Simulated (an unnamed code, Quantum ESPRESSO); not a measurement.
# Work function of Sr(111), 5 layers, part 2 of 6

Wanted: work functions and the surface dipole of Sr(111), 5 layers at several levels, with their cost.

Quantum ESPRESSO 7.5; plane-wave DFT, PBE, GBRV ultrasoft pseudopotentials; geometry and cross-check by the unnamed code with PAW datasets.

So far. Step 2 (Geometry from the unnamed code): The relaxation lowers the energy by 2 meV an atom. Held were the atoms numbered 3; the forces quoted are those on the free ones.

## (3) Ground state

The work function is the vacuum level less the Fermi level, so the run needs a vacuum wide enough for a flat potential.

Level of this step: plane-wave DFT, PBE, GBRV ultrasoft pseudopotentials (Quantum ESPRESSO 7.5).

scf.in reads:

```
&control
  prefix = 'scf'
  outdir = './out'
  pseudo_dir = './pseudo'
  calculation = 'scf'
  tprnfor = .true.
/
&system
  ibrav = 0
  nat = 5
  ntyp = 1
  ecutwfc = 40
  ecutrho = 200
  occupations = 'smearing'
  smearing = 'mv'
  degauss = 0.02
/
&electrons
  conv_thr = 1e-07
  mixing_beta = 0.4
  electron_maxstep = 120
  mixing_mode = 'local-TF'
/
ATOMIC_SPECIES
  Sr  87.6200  sr_pbe_v1.uspp.F.UPF
CELL_PARAMETERS angstrom
  4.29920922958954 0.00000000000000 0.00000000000000
  2.14960461479477 3.72322440900906 0.00000000000000
  0.00000000000000 0.00000000000000 30.04115854670000
ATOMIC_POSITIONS crystal
  Sr  0.666666666667 0.666666666667 0.271201745115
  Sr  0.000000000000 -0.000000000000 0.384530949343
  Sr  0.333333333333 0.333333333333 0.500000000000
  Sr  0.666666666667 0.666666666667 0.615468942719
  Sr  0.000000000000 -0.000000000000 0.728798013034
K_POINTS automatic
  6 6 1 0 0 0
```

Started as:

```console
> OMP_NUM_THREADS=1 mpirun -n 4 pw.x -nk 2 -in scf.in > scf.out
```

What it wrote:

```text
Program PWSCF v.7.5 starts
[citation notice left out]

     Parallel version (MPI & OpenMP), running on       4 processor cores
     Number of MPI processes:                 4
     Threads/MPI process:                     1

     MPI processes distributed on     1 nodes
[...]
Current dimensions of program PWSCF are:
     Max number of different atomic species (ntypx) = 10
     Max number of k-points (npk) =  40000
     Max angular momentum in pseudopotentials (lmaxx) =  4
     Message from routine setup:
     using ibrav=0 with symmetry is DISCOURAGED, use correct ibrav instead

     K-points division:     npool     =       2
     R & G space division:  proc/nbgrp/npool/nimage =       2
     Subspace diagonalization in iterative solution of the eigenvalue problem:
     a serial algorithm will be used

     Parallelization info
     --------------------
     sticks:   dense  smooth     PW     G-vecs:    dense   smooth      PW
     Min         456     366    105                77524    55528    8833
     Max         457     367    106                77543    55545    8840
     Sum         913     733    211               155067   111073   17673

     Using Slab Decomposition

     bravais-lattice index     =            0
     lattice parameter (alat)  =       8.1243  a.u.
     unit-cell volume          =    3245.0476 (a.u.)^3
     number of atoms/cell      =            5
     number of atomic types    =            1
     number of electrons       =        50.00
     number of Kohn-Sham states=           30
     kinetic-energy cutoff     =      40.0000  Ry
     charge density cutoff     =     200.0000  Ry
     scf convergence threshold =      1.0E-07
     mixing beta               =       0.4000
     number of iterations used =            8  local-TF  mixing
     Exchange-correlation= SLA  PW   PBE  PBE
                           (   1   4   3   4   0   0   0)

     celldm(1)=   8.124328  celldm(2)=   0.000000  celldm(3)=   0.000000
     celldm(4)=   0.000000  celldm(5)=   0.000000  celldm(6)=   0.000000

     crystal axes: (cart. coord. in units of alat)
               a(1) = (   1.000000   0.000000   0.000000 )
               a(2) = (   0.500000   0.866025   0.000000 )
               a(3) = (   0.000000   0.000000   6.987601 )

     reciprocal axes: (cart. coord. in units 2 pi/alat)
               b(1) = (  1.000000 -0.577350  0.000000 )
               b(2) = (  0.000000  1.154701  0.000000 )
               b(3) = (  0.000000  0.000000  0.143111 )

     PseudoPot. # 1 for Sr read from file:
     ./pseudo/sr_pbe_v1.uspp.F.UPF
     Pseudo is Ultrasoft + core correction, Zval = 10.0
     Generated by new atomic code, or converted to UPF format
     Using radial grid of  883 points,  6 beta functions with:
                l(1) =   0
                l(2) =   0
                l(3) =   1
                l(4) =   1
                l(5) =   2
                l(6) =   2
     Q(r) pseudized with  6 coefficients,  rinner =    1.400   1.400   1.400
                                                       1.400   1.400

     atomic species   valence    mass     pseudopotential
     Sr               10.00    87.62000     Sr( 1.00)

     12 Sym. Ops., with inversion, found ( 6 have fractional translation)

   Cartesian axes

     site n.     atom                  positions (alat units)
         1        Sr     tau(   1) = (   1.0000000   0.5773503   1.8950496  )
         2        Sr     tau(   2) = (   0.0000000   0.0000000   2.6869488  )
         3        Sr     tau(   3) = (   0.5000000   0.2886751   3.4938005  )
         4        Sr     tau(   4) = (   1.0000000   0.5773503   4.3006514  )
         5        Sr     tau(   5) = (   0.0000000   0.0000000   5.0925497  )

     number of k points=     7  Marzari-Vanderbilt smearing, width (Ry)=  0.0200
                       cart. coord. in units 2pi/alat
        k(    1) = (   0.0000000   0.0000000   0.0000000), wk =   0.0555556
        k(    2) = (   0.0000000   0.1924501   0.0000000), wk =   0.3333333
        k(    3) = (   0.0000000   0.3849002   0.0000000), wk =   0.3333333
        k(    4) = (   0.0000000  -0.5773503   0.0000000), wk =   0.1666667
        k(    5) = (   0.1666667   0.2886751   0.0000000), wk =   0.3333333
        k(    6) = (   0.1666667  -0.6735753   0.0000000), wk =   0.6666667
        k(    7) = (   0.3333333  -0.5773503   0.0000000), wk =   0.1111111

     Dense  grid:   155067 G-vectors     FFT dimensions: (  45,  45, 256)

     Smooth grid:   111073 G-vectors     FFT dimensions: (  36,  36, 240)

     Check: negative core charge=   -0.000001

     Initial potential from superposition of free atoms

     starting charge      49.8317, renormalised to      50.0000

     negative rho (up, down):  3.205E-01 0.000E+00
     Starting wfcs are   65 randomized atomic wfcs

     Self-consistent Calculation

     iteration #  1     ecut=    40.00 Ry     beta= 0.40
     Davidson diagonalization with overlap
     ethr =  1.00E-02,  avg # of iterations =  2.0

     negative rho (up, down):  3.214E-01 0.000E+00

     total energy              =    -350.71302143 Ry
     estimated scf accuracy    <       0.72526987 Ry

     iteration #  2     ecut=    40.00 Ry     beta= 0.40
[...]
negative rho (up, down):  3.248E-01 0.000E+00

[...]
total energy              =    -350.64162567 Ry
     estimated scf accuracy    <       0.42439893 Ry

     iteration #  3     ecut=    40.00 Ry     beta= 0.40
[...]
negative rho (up, down):  3.275E-01 0.000E+00

[...]
total energy              =    -350.67406630 Ry
     estimated scf accuracy    <       0.02792048 Ry

     iteration #  4     ecut=    40.00 Ry     beta= 0.40
[...]
negative rho (up, down):  3.301E-01 0.000E+00

[...]
total energy              =    -350.67616647 Ry
     estimated scf accuracy    <       0.01690912 Ry

     iteration #  5     ecut=    40.00 Ry     beta= 0.40
[...]
negative rho (up, down):  3.319E-01 0.000E+00

[...]
total energy              =    -350.67632426 Ry
     estimated scf accuracy    <       0.00370691 Ry

     iteration #  6     ecut=    40.00 Ry     beta= 0.40
[...]
negative rho (up, down):  3.330E-01 0.000E+00

[...]
total energy              =    -350.67631812 Ry
     estimated scf accuracy    <       0.00147662 Ry

     iteration #  7     ecut=    40.00 Ry     beta= 0.40
[...]
negative rho (up, down):  3.330E-01 0.000E+00

[...]
total energy              =    -350.67640813 Ry
     estimated scf accuracy    <       0.00583931 Ry

     iteration #  8     ecut=    40.00 Ry     beta= 0.40
[...]
negative rho (up, down):  3.326E-01 0.000E+00

[...]
total energy              =    -350.67595626 Ry
     estimated scf accuracy    <       0.00393345 Ry

     iteration #  9     ecut=    40.00 Ry     beta= 0.40
[...]
negative rho (up, down):  3.326E-01 0.000E+00

[...]
total energy              =    -350.67618610 Ry
     estimated scf accuracy    <       0.00016120 Ry

     iteration # 10     ecut=    40.00 Ry     beta= 0.40
[...]
negative rho (up, down):  3.322E-01 0.000E+00

[...]
total energy              =    -350.67625651 Ry
     estimated scf accuracy    <       0.00014635 Ry

     iteration # 11     ecut=    40.00 Ry     beta= 0.40
[...]
negative rho (up, down):  3.322E-01 0.000E+00

[...]
total energy              =    -350.67628845 Ry
     estimated scf accuracy    <       0.00010454 Ry

     iteration # 12     ecut=    40.00 Ry     beta= 0.40
[...]
negative rho (up, down):  3.325E-01 0.000E+00

[...]
total energy              =    -350.67628375 Ry
     estimated scf accuracy    <       0.00008378 Ry

     iteration # 13     ecut=    40.00 Ry     beta= 0.40
[...]
negative rho (up, down):  3.324E-01 0.000E+00

[...]
total energy              =    -350.67629270 Ry
     estimated scf accuracy    <       0.00000572 Ry

     iteration # 14     ecut=    40.00 Ry     beta= 0.40
[...]
negative rho (up, down):  3.324E-01 0.000E+00

[...]
total energy              =    -350.67629303 Ry
     estimated scf accuracy    <       0.00000199 Ry

     iteration # 15     ecut=    40.00 Ry     beta= 0.40
[...]
negative rho (up, down):  3.324E-01 0.000E+00

[...]
total energy              =    -350.67629338 Ry
     estimated scf accuracy    <       0.00000170 Ry

     iteration # 16     ecut=    40.00 Ry     beta= 0.40
[...]
negative rho (up, down):  3.324E-01 0.000E+00

[...]
End of self-consistent calculation

          k = 0.0000 0.0000 0.0000 ( 13873 PWs)   bands (ev):

   -35.0429 -35.0428 -34.7062 -34.6670 -34.6664 -17.0902 -17.0900 -16.9195
   -16.9195 -16.9194 -16.9194 -16.7572 -16.6660 -16.6183 -16.6183 -16.6142
   -16.5776 -16.5776 -16.5752 -16.5752  -1.6338  -1.3288  -0.8015  -0.1333
     0.5040   2.0112   2.2173   2.5787   3.0613   3.6326

          k = 0.0000 0.1925 0.0000 ( 13822 PWs)   bands (ev):

   -35.0408 -35.0407 -34.7040 -34.6649 -34.6644 -17.0846 -17.0844 -16.9548
   -16.9547 -16.9278 -16.9277 -16.7469 -16.6769 -16.6394 -16.6276 -16.6241
   -16.6100 -16.6025 -16.5859 -16.5826  -1.2536  -0.9573  -0.4410   0.2205
     0.8688   2.0303   2.3276   2.6557   3.0274   3.3992

          k = 0.0000 0.3849 0.0000 ( 13868 PWs)   bands (ev):

   -35.0367 -35.0366 -34.6995 -34.6608 -34.6605 -17.0736 -17.0735 -17.0236
   -17.0235 -16.9444 -16.9443 -16.7358 -16.7323 -16.6804 -16.6669 -16.6460
   -16.6423 -16.6218 -16.6025 -16.5974  -0.2398   0.0134   0.4629   1.0437
     1.6400   2.0544   2.3619   2.4997   2.5870   2.6283

          k = 0.0000-0.5774 0.0000 ( 13882 PWs)   bands (ev):

   -35.0346 -35.0346 -34.6973 -34.6587 -34.6586 -17.0683 -17.0682 -17.0573
   -17.0573 -16.9526 -16.9525 -16.7682 -16.7416 -16.7136 -16.6662 -16.6551
   -16.6502 -16.6279 -16.6107 -16.6048   0.8298   0.9854   1.1779   1.2681
     1.2800   1.9703   2.0915   2.2506   2.2794   2.5282

          k = 0.1667 0.2887 0.0000 ( 13860 PWs)   bands (ev):

   -35.0377 -35.0377 -34.7006 -34.6618 -34.6615 -17.0763 -17.0762 -17.0000
   -16.9999 -16.9470 -16.9469 -16.7333 -16.7121 -16.6642 -16.6574 -16.6407
   -16.6369 -16.6202 -16.6037 -16.6001  -0.5488  -0.2757   0.2086   0.8387
     1.4811   2.0857   2.4990   2.6246   2.7450   2.8464

          k = 0.1667-0.6736 0.0000 ( 13866 PWs)   bands (ev):

   -35.0346 -35.0346 -34.6973 -34.6587 -34.6586 -17.0681 -17.0680 -17.0399
   -17.0398 -16.9707 -16.9706 -16.7503 -16.7305 -16.6976 -16.6819 -16.6590
   -16.6418 -16.6359 -16.6238 -16.6186   0.6287   0.8266   1.1810   1.5944
     1.8685   2.0249   2.2028   2.3215   2.4559   2.5215

[...]
the Fermi energy is     1.9090 ev

!    total energy              =    -350.67629342 Ry
     estimated scf accuracy    <       0.00000005 Ry
     smearing contrib. (-TS)   =      -0.00470198 Ry
     internal energy E=F+TS    =    -350.67159143 Ry

     The total energy is F=E-TS. E is the sum of the following terms:
     one-electron contribution =   -1115.29157942 Ry
     hartree contribution      =     556.40622668 Ry
     xc contribution           =     -90.56505194 Ry
     ewald contribution        =     298.77881325 Ry

     convergence has been achieved in  16 iterations

     negative rho (up, down):  3.324E-01 0.000E+00

     Forces acting on atoms (cartesian axes, Ry/au):

     atom    1 type  1   force =     0.00000000    0.00000000   -0.00030630
     atom    2 type  1   force =     0.00000000   -0.00000000   -0.00000680
     atom    3 type  1   force =    -0.00000000    0.00000000    0.00000000
     atom    4 type  1   force =     0.00000000    0.00000000    0.00000680
     atom    5 type  1   force =     0.00000000    0.00000000    0.00030630

     Total force =     0.000433     Total SCF correction =     0.000848
     SCF correction compared to forces is large: reduce conv_thr to get better values

[...]
=------------------------------------------------------------------------------=
   JOB DONE.
=------------------------------------------------------------------------------=
```

Read from the output:

| Quantity | Value |
| --- | --- |
| free energy | -4771.1940 eV |
| Fermi energy | 1.909 eV |

The run needed 16 iterations to bring the estimated error under 1e-07 Ry; the largest force on any atom, held or free, is 0.01 eV/Å.

## (4) Electrostatic potential

The vacuum level is read from the electrostatic potential (plot_num = 11), averaged over planes.

pot.in reads:

```
&inputpp
  prefix = 'scf'
  outdir = './out'
  filplot = 'pot.dat'
  plot_num = 11
/
```

Started as:

```console
> OMP_NUM_THREADS=1 mpirun -n 4 pp.x -in pot.in > pot.out
```

What it wrote:

```text
[banner, memory and clock lines left out]
Program POST-PROC v.7.5 starts

          URL

     ./out/scf.save/

     IMPORTANT: XC functional enforced from input :
     Exchange-correlation= PBE
                           (   1   4   3   4   0   0   0)
     Any further DFT definition will be discarded
     Please, verify this is what you really want

     Check: negative core charge=   -0.000001

     negative rho (up, down):  3.324E-01 0.000E+00

     Calling punch_plot, plot_num =  11
     Writing data to file  pot.dat
     Message from routine chdens:
     namelist plot not found or invalid, exiting
```

Numbers from this step:

| Property | Result |
| --- | --- |
| work function of the upper face | 2.648 eV |
| slope of the potential above | 0.003930 eV/Å |
| upper vacuum line continued to the top atoms, over the Fermi level | 2.627 eV |
| work function of the lower face | 2.649 eV |
| slope of the potential below | -0.002685 eV/Å |
| lower vacuum line continued to the bottom atoms, over the Fermi level | 2.634 eV |

Electrostatic potential energy of an electron; zero at the Fermi level. Potential energy, planar mean against z:

```
z (Å)  potential energy, planar mean (eV)
    0                                2.65
    1                                2.65
    2                                2.65
    3                                2.65
    4                                2.64
    5                                2.55
    6                                2.05
    7                              -0.415
    8                               -14.1
    9                               -1.91
   10                                1.35
   11                               -6.38
   12                               -8.55
   13                                1.24
   14                              -0.544
   15                               -14.7
   16                              -0.826
   17                                1.33
   18                               -7.68
   19                               -7.19
   20                                1.29
   21                               -1.50
   22                               -14.4
   23                              -0.611
   24                                2.00
   25                                2.54
   26                                2.63
   27                                2.65
   28                                2.65
   29                                2.65
```

Electrostatic potential energy in the ca plane at fractional y = 0.667, with atoms of Sr within 0.2 Å of it. With pseudopotentials it is smooth inside the atoms' cores, unlike the true potential.

Ten even steps from '0' (-31 eV) to '9' (3 eV), each cell a mean:
```
98889999999889999987666789999988899999999999
99999999999999999875101478999999999999999999
99999999999999999861000168999999999999999999
99999999999999999861000058999999999999999999
99999999999999999862000168999999999999999999
99999999999999999986312578999999999999999999
98889999998888999988777889999888899999999999
88788999988778899999888999998877889999999999
87778899988777899999999999998777789999999999
87778899988778899999999999998777789999999999
88888999998888899999888999998888889999999999
```
Columns run along c (16.0 Å, from fractional 0.36 to 0.90 of the cell; values clipped at the 3rd and 97th percentile), rows up along a (4.3 Å). Atoms in or near the plane, at fractional coordinates: Sr at (0.62, 0.67).

A straight line through the vacuum has a slope of 4 meV/Å; the tail of the density may enter that fit.

## (5) Planar and running averages

A running mean over one period damps the atomic wiggles and leaves the mean of this pseudopotential's potential.

avg.in reads:

```
1
pot.dat
1.0
342
3
6.6334860314
```

Started as:

```console
> OMP_NUM_THREADS=1 average.x < avg.in > avg.out
```

What it wrote:

```text
[banner, memory and clock lines left out]
Program AVERAGE v.7.5 starts

          URL

     Reading header from file  pot.dat
     Reading data from file  pot.dat
     Output written to file avg.dat

[...]
```

Numbers from this step:

| Quantity | Value |
| --- | --- |
| average.x's running mean inside the slab, on the run's own zero | -2.172 eV |
| mean potential by an exact Fourier window inside the slab, on the run's own zero | -2.174 eV |

Electrostatic potential energy of an electron; zero at the Fermi level; window 3.5103 Å. Table of potential energy by z:

```
z (Å)  planar mean (eV)  running mean (eV)
    0              2.65               2.65
    1              2.65               2.65
    2              2.65               2.65
    3              2.65               2.64
    4              2.64               2.59
    5              2.55               2.31
    6              2.05              0.802
    7            -0.408              -3.46
    8             -14.1              -4.37
    9             -1.90              -4.28
   10              1.36              -4.27
   11             -6.35              -4.17
   12             -8.54              -4.13
   13              1.25              -3.98
   14            -0.536              -4.10
   15             -14.7              -4.16
   16            -0.810              -4.10
   17              1.33              -3.97
   18             -7.67              -4.13
   19             -7.21              -4.17
   20              1.30              -4.27
   21             -1.50              -4.28
   22             -14.4              -4.38
   23            -0.616              -3.57
   24              2.01              0.656
   25              2.54               2.29
   26              2.63               2.59
   27              2.65               2.64
   28              2.65               2.65
   29              2.65               2.65
```

Where the running mean is not flat inside, average.x's window, rounded to the grid, doesn't match the spacings there.

[end of part 2 of 6]

[Logs are printed without paths, hosts, clocks, repeated set-up lines and the standing remarks that a program may print on its own settings, such as how far it seeks lower states.]

[Hosts, paths, dates, database ids (printed as entryN), source tags and the programs' standing remarks are cut or masked in the printed files.]

[Maps of the electrostatic potential energy from the unnamed code leave out the sawtooth potential of an applied field or a dipole correction, so their vacuum need not be flat; planar profiles and work functions include it.]
